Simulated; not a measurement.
# Cu(111) / 3 layers graphene / Cu(111): current against voltage

How does Cu(111) / 3 layers graphene / Cu(111) conduct as the bias rises, and where does the voltage fall?

Main program and level: unnamed code; plane-wave DFT, PBE+D3(BJ), PAW files; relaxation of a short slab with its lowest layers held; PAW set soft_1, in the first sound run; inputs show where later runs differ.

## 1. Set-up

The cell holds 14 atoms: 8 Cu and 6 C. Cell: a = 2.556 Å, b = 2.556 Å, c = 40.623 Å, α = 90.0°, β = 90.0°, γ = 120.0°. It derives from C and Cu. Vacuum lies along c.

## 2. Relaxation of a short slab

The distances at the junction aren't known in advance. A short slab of four layers a side finds them cheaply; its lowest layers are held. D3(BJ) dispersion is added in case the barrier binds weakly; it also acts between the metal's atoms, where it tends to overbind.

File input.yaml:

```yaml
crystal:
  lattice:
    - [2.5561627297, 0.0, 0.0]
    - [-1.2780813649, 2.2137018601, 0.0]
    - [0.0, 0.0, 40.6225887747]
  atoms:
    - { symbol: Cu, position: [0.0, 0.0, 0.1477010742] }
    - { symbol: Cu, position: [0.3333333333, 0.6666666667, 0.1990788468] }
    - { symbol: Cu, position: [0.6666666667, 0.3333333333, 0.2504566195] }
    - { symbol: Cu, position: [0.0, 0.0, 0.3018343921] }
    - { symbol: C, position: [0.0, 0.0, 0.3806082983] }
    - { symbol: C, position: [0.3333333333, 0.6666666667, 0.3806082983] }
    - { symbol: C, position: [0.0, 0.0, 0.4630747314] }
    - { symbol: C, position: [0.6666666667, 0.3333333333, 0.4630747314] }
    - { symbol: C, position: [0.0, 0.0, 0.5455411646] }
    - { symbol: C, position: [0.3333333333, 0.6666666667, 0.5455411646] }
    - { symbol: Cu, position: [0.0, 0.0, 0.6243150708] }
    - { symbol: Cu, position: [0.3333333333, 0.6666666667, 0.6756928434] }
    - { symbol: Cu, position: [0.6666666667, 0.3333333333, 0.727070616] }
    - { symbol: Cu, position: [0.0, 0.0, 0.7784483887] }
kpoints:
  mp_grid: { grid: [11, 11, 1] }
hamiltonian:
  xc: pbe
  dispersion: d3bj
  pseudopotentials: { kind: paw, paw: { folder: soft_1 } }
scf:
  occupations: { method: fermi_dirac, width: 0.1 }
relax:
  f_tol: 0.03
  max_steps: 80
  constraints: [{ sites: [0, 1] }]
output:
  write_potential: true
  write_density: true
  volumetric_format: npy
```

Launch:

```
> dft run input.yaml --threads 4 --pin off --max-ram 15360MiB --backend cpu --events-out ev --progress --plain --runs-dir out
```

Numbers of over 12 decimals in the logs are rounded to 6 here.

Output:

```text
Engine: dft, aarch64-unknown-linux-gnu
Pseudopotentials: kind: paw
Pseudopotential: Cu, paw, valence charge 19, recommended cutoff 420 eV (normal), soft_1/Cu.paw
Pseudopotential: C, paw, valence charge 4, recommended cutoff 420 eV (normal), soft_1/C.paw
Functional definition: PBE
  parameter kappa = 0.804
  parameter beta = 0.066725
  exchange = pbe_x(kappa = kappa, mu = beta*pi^2/3)
  correlation = pbe_c(beta = beta)
Crystal: 14 atoms, lattice volume = 229.866 Å³
Basis set: ecut = 420 eV, 4593 PW (Γ), exchange–correlation on 36×36×576 points (8 copies of the dense FFT grid, shifted against one another)
Bands: 106, of which v1, the nominal top of the filled ones, is band 88 counted from 1 (87 counted from 0)
Symmetry: 6 space group operations
Space group: P3m1 (ITA 156), of the structure as read, at distance tolerance 6.1e-5 Å
k-points: 16 of 121 (time reversal used)
Non-local potential: Cu, projectors of the file, l = 0: 3, l = 1: 2, l = 2: 3, l = 3: 1
Non-local potential: C, projectors of the file, l = 0: 2, l = 1: 2, l = 2: 1
PAW form: soft (Blöchl's): semilocal exchange-correlation on the pseudo side does not see the compensation charge
PAW one-centre angular grid: Cu, 590 points (default); XC on 64 Gauss nodes
PAW one-centre angular grid: C, 110 points (default); XC on 64 Gauss nodes
Initial wavefunctions: pseudopotential atomic-orbital guess
Functional: x = pbe(κ = 0.804, μ = 0.219515), c = pbe(β = 0.066725)
SCF iter   1: F=—  HF=-54521.627744 eV  |F-HF|=—  |Δ(HF+E_count)|=         —  Δρ=2.28e-1  dr2=3.35e2  ethr=3.10e-3  ⟨swp⟩=6.2  Hψ=6289  notcnv=0  defer=40
preconditioner: auto → LDOS  [metal: Δε(μ)=0.110 eV  Ē_g=8.427 eV  σ=0.100 eV  W_gap=0.27  n_scr=32 (ndim 8)  ℏωp=25.9 eV  f_vac=0.299  D(μ)=8.29/eV (n_scr^D=32)  β→1.0]
SCF iter   2: F=—  HF=-54559.262816 eV  |F-HF|=—  |Δ(HF+E_count)|=    3.76e1  Δρ=3.12e-1  dr2=5.15e2  ethr=3.10e-3  ⟨swp⟩=4.0  Hψ=5296  notcnv=0  defer=91
SCF iter   3: F=—  HF=-54518.456590 eV  |F-HF|=—  |Δ(HF+E_count)|=    4.08e1  Δρ=1.66e-1  dr2=3.89e1  ethr=3.10e-3  ⟨swp⟩=3.2  Hψ=4303  notcnv=0  defer=135
SCF iter   4: F=—  HF=-54509.800104 eV  |F-HF|=—  |Δ(HF+E_count)|=    8.66e0  Δρ=4.49e-2  dr2=3.58e0  ethr=3.10e-3  ⟨swp⟩=3.4  Hψ=3893  notcnv=0  defer=123
SCF iter   5: F=—  HF=-54509.389898 eV  |F-HF|=—  |Δ(HF+E_count)|=   4.10e-1  Δρ=1.35e-2  dr2=4.84e-1  ethr=2.04e-3  ⟨swp⟩=2.2  Hψ=2773  notcnv=0  defer=107
SCF iter   6: F=—  HF=-54509.344170 eV  |F-HF|=—  |Δ(HF+E_count)|=   4.57e-2  Δρ=3.26e-3  dr2=3.89e-2  ethr=2.75e-4  ⟨swp⟩=2.0  Hψ=2518  notcnv=0  defer=108
SCF iter   7: F=—  HF=-54509.349482 eV  |F-HF|=—  |Δ(HF+E_count)|=   5.31e-3  Δρ=3.60e-3  dr2=2.05e-2  ethr=2.21e-5  ⟨swp⟩=2.2  Hψ=2704  notcnv=0  defer=108
SCF iter   8: F=—  HF=-54509.346709 eV  |F-HF|=—  |Δ(HF+E_count)|=   2.77e-3  Δρ=8.31e-4  dr2=2.28e-3  ethr=1.17e-5  ⟨swp⟩=2.0  Hψ=2496  notcnv=0  defer=110
SCF iter   9: F=—  HF=-54509.346774 eV  |F-HF|=—  |Δ(HF+E_count)|=   6.53e-5  Δρ=6.40e-4  dr2=1.39e-3  ethr=1.30e-6  ⟨swp⟩=2.0  Hψ=2350  notcnv=0  defer=110
SCF iter  10: F=—  HF=-54509.346822 eV  |F-HF|=—  |Δ(HF+E_count)|=   4.75e-5  Δρ=2.51e-4  dr2=2.91e-4  ethr=7.88e-7  ⟨swp⟩=1.8  Hψ=1811  notcnv=0  defer=110
SCF iter  11: F=—  HF=-54509.346819 eV  |F-HF|=—  |Δ(HF+E_count)|=   3.31e-6  Δρ=1.09e-4  dr2=2.96e-5  ethr=1.65e-7  ⟨swp⟩=2.0  Hψ=2272  notcnv=0  defer=110
SCF iter  12: F=-54509.346816 eV  HF=-54509.346816 eV  |F-HF|=5.89e-7  |Δ(HF+E_count)|=   2.28e-6  Δρ=3.17e-5  dr2=2.73e-6  ethr=1.28e-8  ⟨swp⟩=11.0  Hψ=15011  notcnv=0
SCF 1 converged in 12 iterations: F = -54509.346816 eV  dr2 = 2.73e-6
  greatest PAW one-centre occupation: 1.000 electrons in one spin orbital (limit 2), on the Cu atom at site 10 (counted from 0), in its partial waves of l = 0
relax step   1: F+E_penalty+E_count = -54509.34681576 eV  Δ(F+E_penalty+E_count) = +0.000e0 eV  max|allowed force component| = 1.814e-1 eV/Å  Δτ_max = 0.0000 Å  (12 SCF iters, dr2 threshold 2.25e-5 eV, accepted)
Initial density: handed on by an earlier stage of this run
Initial wavefunctions: those handed on with the density
iter 1 solved again at ethr=5.27e-4 eV; its pass at ethr=3.10e-3 eV (dr2=9.28e-1 eV) is discarded
SCF iter   1: F=—  HF=-54509.626086 eV  |F-HF|=—  |Δ(HF+E_count)|=         —  Δρ=2.18e-2  dr2=9.44e-1  ethr=5.27e-4  ⟨swp⟩=1.2  Hψ=6141  notcnv=0  defer=102
preconditioner: auto → LDOS  [metal: Δε(μ)=0.213 eV  Ē_g=9.252 eV  σ=0.100 eV  W_gap=0.43  n_scr=32 (ndim 8)  ℏωp=25.9 eV  f_vac=0.339  D(μ)=3.12/eV (n_scr^D=20)  β→1.0]
SCF iter   2: F=—  HF=-54509.546641 eV  |F-HF|=—  |Δ(HF+E_count)|=   7.94e-2  Δρ=1.47e-2  dr2=8.28e-1  ethr=5.27e-4  ⟨swp⟩=3.0  Hψ=3777  notcnv=0  defer=108
SCF iter   3: F=—  HF=-54509.402190 eV  |F-HF|=—  |Δ(HF+E_count)|=   1.44e-1  Δρ=1.25e-2  dr2=2.51e-1  ethr=4.70e-4  ⟨swp⟩=2.1  Hψ=2934  notcnv=0  defer=116
SCF iter   4: F=—  HF=-54509.363844 eV  |F-HF|=—  |Δ(HF+E_count)|=   3.83e-2  Δρ=1.72e-3  dr2=5.85e-3  ethr=1.42e-4  ⟨swp⟩=2.0  Hψ=2759  notcnv=0  defer=116
SCF iter   5: F=—  HF=-54509.364308 eV  |F-HF|=—  |Δ(HF+E_count)|=   4.64e-4  Δρ=7.75e-4  dr2=1.05e-3  ethr=3.32e-6  ⟨swp⟩=2.9  Hψ=2661  notcnv=0  defer=116
SCF iter   6: F=—  HF=-54509.364240 eV  |F-HF|=—  |Δ(HF+E_count)|=   6.75e-5  Δρ=4.78e-4  dr2=3.78e-4  ethr=5.95e-7  ⟨swp⟩=2.1  Hψ=2575  notcnv=0  defer=116
SCF iter   7: F=—  HF=-54509.364204 eV  |F-HF|=—  |Δ(HF+E_count)|=   3.59e-5  Δρ=8.42e-5  dr2=3.44e-5  ethr=2.15e-7  ⟨swp⟩=2.1  Hψ=2287  notcnv=0  defer=116
SCF iter   8: F=—  HF=-54509.364215 eV  |F-HF|=—  |Δ(HF+E_count)|=   1.08e-5  Δρ=7.54e-5  dr2=1.67e-5  ethr=1.95e-8  ⟨swp⟩=2.1  Hψ=2438  notcnv=0  defer=116
SCF iter   9: F=—  HF=-54509.364217 eV  |F-HF|=—  |Δ(HF+E_count)|=   2.25e-6  Δρ=2.52e-5  dr2=2.60e-6  ethr=9.46e-9  ⟨swp⟩=2.0  Hψ=2238  notcnv=0  defer=116
SCF iter  10: F=-54509.364218 eV  HF=-54509.364218 eV  |F-HF|=6.24e-8  |Δ(HF+E_count)|=   3.23e-7  Δρ=6.66e-6  dr2=2.72e-7  ethr=1.17e-9  ⟨swp⟩=10.2  Hψ=12182  notcnv=0
SCF 2 converged in 10 iterations: F = -54509.364218 eV  dr2 = 2.72e-7
relax step   2: F+E_penalty+E_count = -54509.36421766 eV  Δ(F+E_penalty+E_count) = -1.740e-2 eV  max|allowed force component| = 1.609e-1 eV/Å  Δτ_max = 0.1950 Å  (10 SCF iters, dr2 threshold 2.06e-6 eV, accepted)
SCF iter   1: F=—  HF=-54509.409517 eV  |F-HF|=—  |Δ(HF+E_count)|=         —  Δρ=8.28e-3  dr2=1.35e-1  ethr=7.38e-4  ⟨swp⟩=4.4  Hψ=3834  notcnv=0  defer=113
preconditioner: auto → LDOS  [metal: Δε(μ)=0.219 eV  Ē_g=9.273 eV  σ=0.100 eV  W_gap=0.46  n_scr=32 (ndim 8)  ℏωp=25.9 eV  f_vac=0.337  D(μ)=3.10/eV (n_scr^D=20)  β→1.0]
[...]
[... from here on, the SCF cycles and remarks between the steps are left out ...]
relax step   4: F+E_penalty+E_count = -54509.37683424 eV  Δ(F+E_penalty+E_count) = -1.329e-3 eV  max|allowed force component| = 5.602e-3 eV/Å  Δτ_max = 0.0490 Å  (10 SCF iters, accepted)
relax step   5: F+E_penalty+E_count = -54509.37928324 eV  Δ(F+E_penalty+E_count) = -2.449e-3 eV  max|allowed force component| = 3.834e-2 eV/Å  Δτ_max = 0.1608 Å  (12 SCF iters, accepted)
relax step   6: F+E_penalty+E_count = -54509.38095119 eV  Δ(F+E_penalty+E_count) = -1.668e-3 eV  max|allowed force component| = 4.627e-2 eV/Å  Δτ_max = 0.1355 Å  (12 SCF iters, accepted)
relax step   7: F+E_penalty+E_count = -54509.38173596 eV  Δ(F+E_penalty+E_count) = -7.848e-4 eV  max|allowed force component| = 3.425e-2 eV/Å  Δτ_max = 0.1879 Å  (11 SCF iters, dr2 threshold 2.14e-6 eV, accepted)
relax step   8: F+E_penalty+E_count = -54509.38172164 eV  Δ(F+E_penalty+E_count) = +1.432e-5 eV  max|allowed force component| = 4.031e-2 eV/Å  Δτ_max = 0.0604 Å  (10 SCF iters, rejected (line search))
relax step   9: F+E_penalty+E_count = -54509.38173709 eV  Δ(F+E_penalty+E_count) = -1.126e-6 eV  max|allowed force component| = 3.426e-2 eV/Å  Δτ_max = 0.0000 Å  (10 SCF iters, accepted)
relax step  10: F+E_penalty+E_count = -54509.38169229 eV  Δ(F+E_penalty+E_count) = +4.480e-5 eV  max|allowed force component| = 4.101e-2 eV/Å  Δτ_max = 0.0643 Å  (11 SCF iters, rejected (line search))
SCF iter   1: F=—  HF=-54509.424136 eV  |F-HF|=—  |Δ(HF+E_count)|=         —  Δρ=8.91e-3  dr2=1.16e-1  ethr=7.75e-4  ⟨swp⟩=4.0  Hψ=3812  notcnv=0  defer=98
preconditioner: auto → LDOS  [metal: Δε(μ)=0.222 eV  Ē_g=9.303 eV  σ=0.100 eV  W_gap=0.47  n_scr=32 (ndim 8)  ℏωp=25.9 eV  f_vac=0.340  D(μ)=3.10/eV (n_scr^D=20)  β→1.0]
SCF iter   2: F=—  HF=-54509.405389 eV  |F-HF|=—  |Δ(HF+E_count)|=   1.87e-2  Δρ=6.95e-3  dr2=1.13e-1  ethr=6.56e-5  ⟨swp⟩=2.1  Hψ=3399  notcnv=0  defer=108
SCF iter   3: F=—  HF=-54509.405138 eV  |F-HF|=—  |Δ(HF+E_count)|=   2.51e-4  Δρ=9.53e-3  dr2=1.28e-1  ethr=6.43e-5  ⟨swp⟩=2.1  Hψ=3087  notcnv=0  defer=108
SCF iter   4: F=—  HF=-54509.385603 eV  |F-HF|=—  |Δ(HF+E_count)|=   1.95e-2  Δρ=3.35e-3  dr2=1.64e-2  ethr=6.43e-5  ⟨swp⟩=2.0  Hψ=2171  notcnv=0  defer=108
SCF iter   5: F=—  HF=-54509.382751 eV  |F-HF|=—  |Δ(HF+E_count)|=   2.85e-3  Δρ=1.21e-3  dr2=2.14e-3  ethr=9.33e-6  ⟨swp⟩=2.0  Hψ=2380  notcnv=0  defer=108
SCF iter   6: F=—  HF=-54509.382370 eV  |F-HF|=—  |Δ(HF+E_count)|=   3.81e-4  Δρ=2.58e-4  dr2=1.17e-4  ethr=1.22e-6  ⟨swp⟩=2.0  Hψ=2876  notcnv=0  defer=108
SCF iter   7: F=—  HF=-54509.382345 eV  |F-HF|=—  |Δ(HF+E_count)|=   2.47e-5  Δρ=6.41e-5  dr2=2.57e-5  ethr=6.67e-8  ⟨swp⟩=2.6  Hψ=2650  notcnv=0  defer=108
SCF iter   8: F=—  HF=-54509.382418 eV  |F-HF|=—  |Δ(HF+E_count)|=   7.28e-5  Δρ=2.73e-5  dr2=8.92e-6  ethr=1.46e-8  ⟨swp⟩=1.8  Hψ=1836  notcnv=0  defer=106
SCF iter   9: F=—  HF=-54509.382420 eV  |F-HF|=—  |Δ(HF+E_count)|=   2.18e-6  Δρ=2.54e-5  dr2=1.85e-6  ethr=5.07e-9  ⟨swp⟩=1.9  Hψ=1825  notcnv=0  defer=106
SCF iter  10: F=-54509.382420 eV  HF=-54509.382420 eV  |F-HF|=7.26e-8  |Δ(HF+E_count)|=   3.91e-8  Δρ=3.09e-6  dr2=5.94e-8  ethr=5.68e-11  ⟨swp⟩=8.5  Hψ=12286  notcnv=0
SCF 11 converged in 10 iterations: F = -54509.382420 eV  dr2 = 5.94e-8
relax step  11: F+E_penalty+E_count = -54509.38242039 eV  Δ(F+E_penalty+E_count) = -6.833e-4 eV  max|allowed force component| = 7.152e-3 eV/Å  Δτ_max = 0.0312 Å  (10 SCF iters, accepted)
NSCF: frozen V_eff on 16 k-points
the band table was solved once a step of the walk had ended and its energy, with any forces and stress, was formed, with the checks that follow a solve (8569 applications of the Hamiltonian). They found nothing against the state; the energy, forces and stress were not computed again (output.eigenvalues in the input reference)
WARN: The output density's exchange-correlation potential varies sharply where the density is thin. Do not read a vacuum level from v_tot or v_xc, or from such a field of the output density. On a cell that repeats whose density bears no net charge and no dipole along the vacuum's axis use v_es (v_loc + v_h of the components); under efield.dipole_correction with no amplitude use v_es + v_field, which holds any externa [...]
SCF converged after 10 iterations
Free energy (F): -54509.382420 eV
Harris-Foulkes:  -54509.382420 eV  (|F-HF|=7.26e-8)
Internal energy: -54509.280151 eV  (E = F + TS)
E sigma→0 (E₀):  -54509.331286 eV
Entropy (-TS):   -0.102269 eV (-7.305 meV/atom)
Fermi energy:    6.767527 eV
--- Per-component energies (eV) ---
  E_band       = -4431.112540
  E_kinetic    = 2607.387373
  E_local      = -298080.930088  (includes V_loc(G=0)·N_el)
  E_nonlocal   = 7269.350313
  E_hartree    = 145409.470892
  E_xc         = -825.909809
  E_vxc        = -1049.332238  (∫ρ·V_xc dr)
  E_paw        = -15129.526810  (= ΣΔE_a)
  E_vpaw       = -5996.518588  (= ΣTr[D̂ρ^β])
  E_aug_tail   = 0.007875  (compensation charges beyond the density's cutoff)
  E_ewald      = 104245.631246
  E_disp       = -4.761143  (pairwise vdW)
  E_smearing   = -0.102269  (= −TS)
  E_closure    = -0.000000  (closes the sum)
  Σ components = -54509.382420   (vs F -54509.382420, Δ=0.00e0)
--- Forces (eV/Å), atoms counted from 1 ---
  atom   1  Cu     0.00000000    -0.00000000     0.17478115
  atom   2  Cu    -0.00000000     0.00000000    -0.17401123
  atom   3  Cu     0.00000000    -0.00000000     0.00008378
  atom   4  Cu    -0.00000000     0.00000000    -0.00296644
  atom   5  C      0.00000000    -0.00000000    -0.00378615
  atom   6  C      0.00000000     0.00000000     0.00715207
  atom   7  C      0.00000000     0.00000000     0.00062197
  atom   8  C      0.00000000    -0.00000000    -0.00058894
  atom   9  C      0.00000000    -0.00000000     0.00347623
  atom  10  C     -0.00000000     0.00000000    -0.00584644
  atom  11  Cu     0.00000000    -0.00000000    -0.00035179
  atom  12  Cu     0.00000000     0.00000000     0.00127810
  atom  13  Cu     0.00000000    -0.00000000    -0.00077325
  atom  14  Cu    -0.00000000     0.00000000     0.00074619
  max |Σ_I F_I| component: 1.85e-4 eV/Å
--- Band table (eV; the first three rows and the last of 16) ---
  k-point 0: bands = [... 84 lower, 5.0794, 5.0794, 5.2399, 5.2399, 5.2510, 5.2510, 5.8134, 5.8323, ... 14 higher]
  k-point 1: bands = [... 84 lower, 5.0710, 5.0776, 5.0977, 5.1143, 5.2432, 5.2526, 6.2726, 6.2900, ... 14 higher]
  k-point 2: bands = [... 84 lower, 5.0656, 5.0717, 5.2513, 5.2573, 5.4282, 5.4432, 7.0958, 7.1098, ... 14 higher]
  k-point 15: bands = [... 84 lower, 6.8310, 6.8559, 7.1371, 9.2857, 9.3114, 9.6199, 9.6475, 10.3105, ... 14 higher]
--- Relaxed structure (11 steps of the walk, 9 accepted, 0 SCFs on fresh bases) ---
  F+E_penalty+E_count = -54509.38242039 eV   max|allowed force component| = 7.152e-3 eV/Å
  atoms:
    - { symbol: Cu, position: [-2.379049338447859e-17, 2.5112187459374582e-17, 0.147701] }
    - { symbol: Cu, position: [0.333333, 0.666667, 0.1990788468] }
    - { symbol: Cu, position: [0.666667, 0.333333, 0.249291] }
    - { symbol: Cu, position: [-2.6396070981292874e-17, 2.5112187459340618e-17, 0.299277] }
    - { symbol: C, position: [-3.2753895180252545e-17, 2.5112187459257738e-17, 0.371809] }
    - { symbol: C, position: [0.333333, 0.666667, 0.371840] }
    - { symbol: C, position: [-3.2251981826362874e-17, 2.511218745926433e-17, 0.454768] }
    - { symbol: C, position: [0.666667, 0.333333, 0.454769] }
    - { symbol: C, position: [-3.170550843539721e-17, 2.5112187459271367e-17, 0.537771] }
    - { symbol: C, position: [0.333333, 0.666667, 0.537749] }
    - { symbol: Cu, position: [-3.685800547877025e-17, 2.511218745920417e-17, 0.611487] }
    - { symbol: Cu, position: [0.333333, 0.666667, 0.661494] }
    - { symbol: Cu, position: [0.666667, 0.333333, 0.711763] }
    - { symbol: Cu, position: [-4.047800916774177e-17, 2.5112187459156958e-17, 0.762067] }
```

The job ended after 2.6 min (4 threads of Arm Neoverse V1, shared host; peak memory 0.94 GiB; 10 min of CPU time).

Step by step:

| step | energy less that of the first step (eV) | largest force component (eV/Å) |
| --- | --- | --- |
| 1 | 0.0000 | 0.1814 |
| 2 | -0.0174 | 0.1609 |
| 3 | -0.0287 | 0.0447 |
| 4 | -0.0300 | 0.0056 |
| 5 | -0.0325 | 0.0383 |
| 6 | -0.0341 | 0.0463 |
| 7 | -0.0349 | 0.0342 |
| 8 | -0.0349 | 0.0403 |
| 9 | -0.0349 | 0.0343 |
| 10 | -0.0349 | 0.0410 |
| 11 | -0.0356 | 0.0072 |

Relaxation steps 8, 10 were tried and not accepted.

Forces are held to the 6 operations that the run works with; a distortion that breaks them can't arise in this run.

The atoms that moved most (Å):

| atom | dx | dy | dz | length |
| --- | --- | --- | --- | --- |
| Cu14 | 0.000 | 0.000 | -0.665 | 0.665 |
| Cu13 | 0.000 | 0.000 | -0.622 | 0.622 |
| Cu12 | 0.000 | 0.000 | -0.577 | 0.577 |
| Cu11 | 0.000 | 0.000 | -0.521 | 0.521 |
| C5 | 0.000 | 0.000 | -0.357 | 0.357 |
| C6 | 0.000 | 0.000 | -0.356 | 0.356 |
| C7 | 0.000 | 0.000 | -0.337 | 0.337 |
| C8 | 0.000 | 0.000 | -0.337 | 0.337 |

This step gave:

| Property | Result |
| --- | --- |
| free energy | -54509.3824 eV |
| energy at zero smearing | -54509.3313 eV |
| Fermi energy | 6.768 eV |

The largest force component on a free atom ends at 0.0072 eV/Å, under the tolerance of 0.03, after 11 steps.

(Continued in part 2 of 2.)

[Logs are printed without paths, hosts, clocks, repeated set-up lines and the standing remarks that a program may print on its own settings, such as how far it seeks lower states.]

[Hosts, paths, dates, database ids (printed as entryN), source tags and the programs' standing remarks are cut or masked in the printed files.]
